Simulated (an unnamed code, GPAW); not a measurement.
## Work function of a 4-layer slab of Na(110) at several levels

Aim: the work function of both faces of a 4-layer slab of Na(110), and its spread over functionals and bases.

Program: GPAW 26.7.0 and the unnamed code. Level of theory: GPAW, PAW setups; slab in vacuum, in the first sound run; inputs show where later runs differ. Results are calculated unless marked as measured.

Report form: the programs' logs are mostly left out.

## 1. The starting structure

The cell holds 4 atoms: 4 Na. Cell: a = 3.663 Å, b = 3.663 Å, c = 26.973 Å, α = 90.0°, β = 90.0°, γ = 70.5°. Vacuum lies along c.

## 2. Relaxing the atoms

The atoms are relaxed first, since the surface dipole, and with it the work function, follows the positions of the outer layers. The lowest 2 atoms are held at bulk positions and keep their forces.

Input file run.py:

```python
import json
import numpy as np
from ase import Atoms
from ase.constraints import FixAtoms
from ase.optimize import BFGS
from gpaw import GPAW, PW

slab = Atoms(
    ['Na', 'Na', 'Na', 'Na'],
    positions=[
        [0.00000, 0.00000, 9.00000],
        [2.99106, 0.00000, 11.99106],
        [0.00000, 0.00000, 14.98212],
        [2.99106, 0.00000, 17.97319]],
    cell=[[2.99106, -2.115, 0.0], [2.99106, 2.115, 0.0], [0.0, 0.0, 26.97319]],
    pbc=[True, True, False])

slab.calc = GPAW(mode=PW(400), xc='PBE', kpts={'size': (9, 9, 1), 'gamma': True},
                 occupations={'name': 'fermi-dirac', 'width': 0.1}, nbands='140%',
                 convergence={'density': 0.0001}, maxiter=200,
                 poissonsolver={'dipolelayer': 'xy'},
                 symmetry={'tolerance': 1e-3, 'extra_ids': [1, 1, 0, 0]}, txt='slab.txt')
result = {}
slab.set_constraint(FixAtoms([0, 1]))
path = []
opt = BFGS(slab, maxstep=0.2)
opt.attach(lambda: path.append((slab.get_potential_energy(), slab.positions.tolist(), slab.get_forces().tolist())))
result['relaxed'] = bool(opt.run(fmax=0.05, steps=30))
result['path'] = path
energy = slab.get_potential_energy()
fermi = slab.calc.get_fermi_level()
v = slab.calc.get_electrostatic_potential().mean((0, 1)) - fermi
n = slab.calc.get_pseudo_density().mean((0, 1))
L = slab.cell[2, 2]
z = np.arange(len(v)) * L / len(v)
low, high = slab.positions[:, 2].min(), slab.positions[:, 2].max()
below, above = np.interp([low - 6.8, high + 6.8], z, v)
slopes = [np.interp(x, z, np.gradient(v, z)) for x in (low - 6.8, high + 6.8)]
eps = np.array([[slab.calc.get_eigenvalues(k, s) for k in range(len(slab.calc.get_ibz_k_points()))]
                for s in range(slab.calc.get_number_of_spins())]) - fermi
top, bottom = eps[eps < 0].max(), eps[eps > 0].min()
dipole = slab.get_dipole_moment()[2]
print(f'energy {energy:.4f} eV, Fermi level {fermi:.4f} eV, dipole {dipole:.5f} e A')
print(f'potential 6.8 A off the faces, from the Fermi level: lower {below:.4f} eV, upper {above:.4f} eV')
print(f'slope of the potential there: lower {slopes[0]:.5f}, upper {slopes[1]:.5f} eV/A')
print(f'nearest levels on the mesh: {top:.4f} and {bottom:.4f} eV')
print('magnetic moment', round(slab.get_magnetic_moment(), 3))
result.update(energy=energy, fermi=fermi, dipole=dipole, below=below, above=above, slopes=slopes, edges=[top, bottom],
              z=z.tolist(), v=v.tolist(), n=n.tolist(), positions=slab.positions.tolist(),
              forces=slab.get_forces(apply_constraint=False).tolist(), moments=slab.get_magnetic_moments().tolist())
json.dump(result, open('result.json', 'w'))
```

Started as:

```sh
OMP_NUM_THREADS=1 OPENBLAS_NUM_THREADS=1 python run.py
```

This step gave:

| Quantity | Value |
| --- | --- |
| dipole along the normal | -5.70e-5 e·Å |
| levels nearest the Fermi level on the mesh | -0.01353, 0.01469 eV from the Fermi level |
| upper work function | 2.884 eV |
| lower work function | 2.885 eV |

The electrostatic potential energy of an electron (without an applied field's), less the Fermi level, planar mean oscillates, so the rows of the table below give means over windows of 1 Å about each position, cut where the curve ends. Its maxima inside the range that stand out by 2 % of the span (Å: eV): 10.5: 1.88, 13.5: 1.88, 16.5: 1.88. Its minima: 9.0: -3.46, 12.0: -3.39, 15.0: -3.39, 18.0: -3.46.

Electrostatic potential energy of an electron (without an applied field's), less the Fermi level, planar mean against z; means over each step:

z (Å), electrostatic potential energy of an electron (without an applied field's), less the Fermi level, planar mean (eV) and a bar from the least value:
```
        0       2.88 ##############################
        1       2.88 ##############################
        2       2.88 ##############################
        3       2.88 ##############################
        4       2.88 ##############################
        5       2.87 ##############################
        6       2.80 ##############################
        7       2.42 ###########################
        8       0.68 ##################
        9      -2.57 
       10       0.96 ###################
       11       0.87 ###################
       12      -2.47 #
       13       0.96 ###################
       14       0.88 ###################
       15      -2.47 #
       16       0.95 ###################
       17       0.88 ###################
       18      -2.56 
       19       0.76 ##################
       20       2.44 ############################
       21       2.81 ##############################
       22       2.87 ##############################
       23       2.88 ##############################
       24       2.88 ##############################
       25       2.88 ##############################
       26       2.88 ##############################
```

The pseudo valence density, planar mean oscillates, so the rows of the table below give means over windows of 3.02 Å about each position, cut where the curve ends. Its maxima inside the range that stand out by 2 % of the span (Å: e/Å³): 9.1: 0.670, 12.1: 0.649, 14.9: 0.649, 17.9: 0.670. Its minima: 10.6: 0.0295, 13.4: 0.0299, 16.4: 0.0295.

Pseudo valence density, planar mean against z; means over each step:

```csv
z (Å),"pseudo valence density, planar mean (e/Å³)"
1.51,9.0e-7
4.53,2.5e-4
7.55,0.104
10.57,0.190
13.59,0.189
16.61,0.189
19.63,0.0605
22.65,1.8e-4
25.67,7.0e-7
```

The starting forces already met the threshold, so no step was taken. The largest force left on a free atom is 0.027 eV/Å.

## 3. Plane waves, PBE

With the geometry fixed, the planar mean of the potential gives the vacuum level on each side.

run.py: that of step 2 with these lines changed.

```diff
@@ -3,4 +3,2 @@
 from ase import Atoms
-from ase.constraints import FixAtoms
-from ase.optimize import BFGS
 from gpaw import GPAW, PW
@@ -11,5 +9,5 @@
         [0.00000, 0.00000, 9.00000],
-        [2.99106, 0.00000, 11.99106],
+        [2.99106, -0.00000, 11.99106],
         [0.00000, 0.00000, 14.98212],
-        [2.99106, 0.00000, 17.97319]],
+        [2.99106, -0.00000, 17.97319]],
     cell=[[2.99106, -2.115, 0.0], [2.99106, 2.115, 0.0], [0.0, 0.0, 26.97319]],
@@ -19,12 +17,6 @@
                  occupations={'name': 'fermi-dirac', 'width': 0.1}, nbands='140%',
-                 convergence={'density': 0.0001}, maxiter=200,
+                 convergence={'density': 1e-05}, maxiter=200,
                  poissonsolver={'dipolelayer': 'xy'},
-                 symmetry={'tolerance': 1e-3, 'extra_ids': [1, 1, 0, 0]}, txt='slab.txt')
+                 symmetry={'tolerance': 1e-3}, txt='slab.txt')
 result = {}
-slab.set_constraint(FixAtoms([0, 1]))
-path = []
-opt = BFGS(slab, maxstep=0.2)
-opt.attach(lambda: path.append((slab.get_potential_energy(), slab.positions.tolist(), slab.get_forces().tolist())))
-result['relaxed'] = bool(opt.run(fmax=0.05, steps=30))
-result['path'] = path
 energy = slab.get_potential_energy()
```

This step gave:

- dipole along the normal: -1.07e-4 e·Å
- lower work function: 2.884 eV

The electrostatic potential energy of an electron (without an applied field's), less the Fermi level, planar mean oscillates, so the rows of the table below give means over windows of 1 Å about each position, cut where the curve ends. Its maxima inside the range that stand out by 2 % of the span (Å: eV): 10.5: 1.88, 13.5: 1.88, 16.5: 1.88. Its minima: 9.0: -3.46, 12.0: -3.39, 15.0: -3.39, 18.0: -3.46.

The electrostatic potential energy of an electron (without an applied field's), less the Fermi level, planar mean by z; means over each step:

z (Å), electrostatic potential energy of an electron (without an applied field's), less the Fermi level, planar mean (eV) and a bar from the least value:
```
        0       2.88 ##############################
        1       2.88 ##############################
        2       2.88 ##############################
        3       2.88 ##############################
        4       2.88 ##############################
        5       2.87 ##############################
        6       2.80 ##############################
        7       2.42 ###########################
        8       0.68 ##################
        9      -2.57 
       10       0.96 ###################
       11       0.87 ###################
       12      -2.47 #
       13       0.96 ###################
       14       0.88 ###################
       15      -2.47 #
       16       0.95 ###################
       17       0.88 ###################
       18      -2.56 
       19       0.76 ##################
       20       2.44 ############################
       21       2.81 ##############################
       22       2.87 ##############################
       23       2.88 ##############################
       24       2.88 ##############################
       25       2.88 ##############################
       26       2.88 ##############################
```

The pseudo valence density, planar mean oscillates, so the rows of the table below give means over windows of 3.02 Å about each position, cut where the curve ends. Its maxima inside the range that stand out by 2 % of the span (Å: e/Å³): 9.1: 0.670, 12.1: 0.649, 14.9: 0.649, 17.9: 0.670. Its minima: 10.6: 0.0295, 13.4: 0.0299, 16.4: 0.0295.

Pseudo valence density, planar mean against z; means over each step:

```csv
z (Å),"pseudo valence density, planar mean (e/Å³)"
1.51,9.0e-7
4.53,2.5e-4
7.55,0.104
10.57,0.190
13.59,0.189
16.61,0.189
19.63,0.0605
22.65,1.8e-4
25.67,7.0e-7
```

The potential is flat to 9.7e-5 eV/Å where it is read, so the vacuum is wide enough.

## 4. Self-consistent run: xc = "vdW-DF2"

The same geometry under vdW-DF2, to see how far the functional moves the levels against the vacuum (the van der Waals functionals take revPBE setups).

run.py: that of step 3 with these lines changed.

```diff
@@ -15,3 +15,3 @@
 
-slab.calc = GPAW(mode=PW(400), xc='PBE', kpts={'size': (9, 9, 1), 'gamma': True},
+slab.calc = GPAW(mode=PW(400), xc='vdW-DF2', kpts={'size': (9, 9, 1), 'gamma': True},
                  occupations={'name': 'fermi-dirac', 'width': 0.1}, nbands='140%',
```

Numbers from this step:

```
levels nearest the Fermi level on the mesh : -0.002844, 0.01239 eV from the Fermi level
upper work function                        : 3.098 eV
lower work function                        : 3.098 eV
```

The electrostatic potential energy of an electron (without an applied field's), less the Fermi level, planar mean oscillates, so the rows of the table below give means over windows of 1 Å about each position, cut where the curve ends. Its maxima inside the range that stand out by 2 % of the span (Å: eV): 10.5: 1.91, 13.5: 1.95, 16.5: 1.91. Its minima: 9.0: -3.29, 12.0: -3.28, 15.0: -3.28, 18.0: -3.29.

Electrostatic potential energy of an electron (without an applied field's), less the Fermi level, planar mean against z; means over each step:

```csv
z (Å),"electrostatic potential energy of an electron (without an applied field's), less the Fermi level, planar mean (eV)"
0,3.10
1,3.10
2,3.10
3,3.10
4,3.10
5,3.08
6,2.99
7,2.59
8,0.857
9,-2.40
10,1.03
11,0.928
12,-2.37
13,1.04
14,0.961
15,-2.36
16,1.01
17,0.950
18,-2.40
19,0.939
20,2.61
21,3.00
22,3.08
23,3.10
24,3.10
25,3.10
26,3.10
```

The pseudo valence density, planar mean oscillates, so the rows of the table below give means over windows of 3.02 Å about each position, cut where the curve ends. Its maxima inside the range that stand out by 2 % of the span (Å: e/Å³): 9.1: 0.671, 12.1: 0.650, 14.9: 0.650, 17.9: 0.671. Its minima: 10.6: 0.0284, 13.4: 0.0292, 16.4: 0.0284.

Table of pseudo valence density, planar mean by z; means over each step:

```csv
z (Å),"pseudo valence density, planar mean (e/Å³)"
1.51,1.5e-6
4.53,3.0e-4
7.55,0.104
10.57,0.190
13.59,0.189
16.61,0.189
19.63,0.0606
22.65,2.2e-4
25.67,1.2e-6
```

The upper face's work function is 3.098 eV, against 2.884 eV in the first plane-wave PBE run at this geometry.

## 5. Self-consistent run: xc = "RPBE"

The same geometry under RPBE, to see how far the functional moves the levels against the vacuum.

run.py: that of step 4 with these lines changed.

```diff
@@ -15,3 +15,3 @@
 
-slab.calc = GPAW(mode=PW(400), xc='vdW-DF2', kpts={'size': (9, 9, 1), 'gamma': True},
+slab.calc = GPAW(mode=PW(400), xc='RPBE', kpts={'size': (9, 9, 1), 'gamma': True},
                  occupations={'name': 'fermi-dirac', 'width': 0.1}, nbands='140%',
```

Numbers from this step:

- dipole along the normal: -1.05e-4 e·Å
- levels nearest the Fermi level on the mesh: -0.01425, 0.01475 eV from the Fermi level
- upper work function: 2.814 eV
- lower work function: 2.814 eV

The upper face's work function is 2.814 eV, against 2.884 eV in the first plane-wave PBE run at this geometry.

## 6. Self-consistent run: xc = "revPBE"

The same geometry under revPBE, to see how far the functional moves the levels against the vacuum.

run.py: that of step 5 with these lines changed.

```diff
@@ -15,3 +15,3 @@
 
-slab.calc = GPAW(mode=PW(400), xc='RPBE', kpts={'size': (9, 9, 1), 'gamma': True},
+slab.calc = GPAW(mode=PW(400), xc='revPBE', kpts={'size': (9, 9, 1), 'gamma': True},
                  occupations={'name': 'fermi-dirac', 'width': 0.1}, nbands='140%',
```

Numbers from this step:

* levels nearest the Fermi level on the mesh: -0.01467, 0.01457 eV from the Fermi level
* upper work function: 2.809 eV
* lower work function: 2.809 eV

The upper face's work function is 2.809 eV, against 2.884 eV in the first plane-wave PBE run at this geometry.

## 7. Real-space grid: mode = "fd"

A real-space grid is a second complete basis, so it checks the plane-wave result.

run.py: that of step 6 with these lines changed.

```diff
@@ -3,3 +3,3 @@
 from ase import Atoms
-from gpaw import GPAW, PW
+from gpaw import GPAW
 
@@ -15,3 +15,3 @@
 
-slab.calc = GPAW(mode=PW(400), xc='revPBE', kpts={'size': (9, 9, 1), 'gamma': True},
+slab.calc = GPAW(mode='fd', h=0.18, xc='PBE', kpts={'size': (9, 9, 1), 'gamma': True},
                  occupations={'name': 'fermi-dirac', 'width': 0.1}, nbands='140%',
```

This step gave:

* dipole along the normal: -1.44e-6 e·Å
* levels nearest the Fermi level on the mesh: -0.01354, 0.01468 eV from the Fermi level
* upper work function: 2.884 eV
* lower work function: 2.884 eV

The upper face's work function is 2.884 eV, against 2.884 eV in the first plane-wave PBE run at this geometry.

## 8. Atomic orbitals: mode = "lcao"

Atom-centred orbitals end a few angstrom from the surface, which tests how much the density's tail matters.

run.py: that of step 7 with these lines changed.

```diff
@@ -15,4 +15,4 @@
 
-slab.calc = GPAW(mode='fd', h=0.18, xc='PBE', kpts={'size': (9, 9, 1), 'gamma': True},
-                 occupations={'name': 'fermi-dirac', 'width': 0.1}, nbands='140%',
+slab.calc = GPAW(mode='lcao', basis='dzp', h=0.18, xc='PBE', kpts={'size': (9, 9, 1), 'gamma': True},
+                 occupations={'name': 'fermi-dirac', 'width': 0.1}, nbands='120%',
                  convergence={'density': 1e-05}, maxiter=200,
```

This step gave:

```
dipole along the normal                    : -1.59e-5 e·Å
levels nearest the Fermi level on the mesh : -0.009690, 0.01707 eV from the Fermi level
upper work function                        : 2.874 eV
lower work function                        : 2.874 eV
```

The upper face's work function is 2.874 eV, against 2.884 eV in the first plane-wave PBE run at this geometry.

## 9. All levels side by side

The runs compared:

```csv
no.,run,upper work function (eV)
1,pw,2.884
2,vdW DF2,3.098
3,RPBE,2.814
4,revPBE,2.809
5,fd,2.884
6,lcao,2.874
```

## 10. A second plane-wave code

A second program with its own datasets checks the number independently.

This step: unnamed-code plane waves; slab in vacuum with a dipole correction (unnamed code).

Input file input.yaml:

```yaml
crystal:
  lattice:
    - [2.9910616844, -2.115, 0.0]
    - [2.9910616844, 2.115, 0.0]
    - [0.0, 0.0, 26.9731850533]
  atoms:
    - { symbol: Na, position: [0.0, 0.0, 0.3336647112] }
    - { symbol: Na, position: [0.4999997184, 0.4999997184, 0.4445548413] }
    - { symbol: Na, position: [0.0, 0.0, 0.5554449714] }
    - { symbol: Na, position: [0.4999997184, 0.4999997184, 0.6663354722] }
kpoints:
  mp_grid: { grid: [9, 9, 1] }
hamiltonian:
  xc: pbe
scf:
  occupations: { method: fermi_dirac, width: 0.1 }
efield:
  axis: 3
  dipole_correction: true
  ramp_width: 0.05
output:
  forces: true
  write_potential: true
  write_density: true
  volumetric_format: npy
```

Started as:

```sh
dft run input.yaml --threads 4 --pin off --max-ram 8192MiB --backend cpu --events-out ev --progress --plain --runs-dir out
```

The job ended after 3.8 s (4 threads; peak memory 0.64 GiB).

Numbers from this step:

```
free energy             : -5945.3679 eV
smearing term TS        : 0.06748 eV
symmetry operations     : 4
upper work function     : 2.885 eV
lower work function     : 2.885 eV
dipole along the normal : -5.97e-6 e·Å
dipole field            : -3.17e-6 V/Å
vacuum level above      : 2.077 eV
vacuum level below      : 2.076 eV
```

(Part 1 of 2 ends here.)

[Logs are printed without paths, hosts, clocks, repeated set-up lines and the standing remarks that a program may print on its own settings, such as how far it seeks lower states.]

[Hosts, paths, dates, database ids (printed as entryN), source tags and the programs' standing remarks are cut or masked in the printed files.]
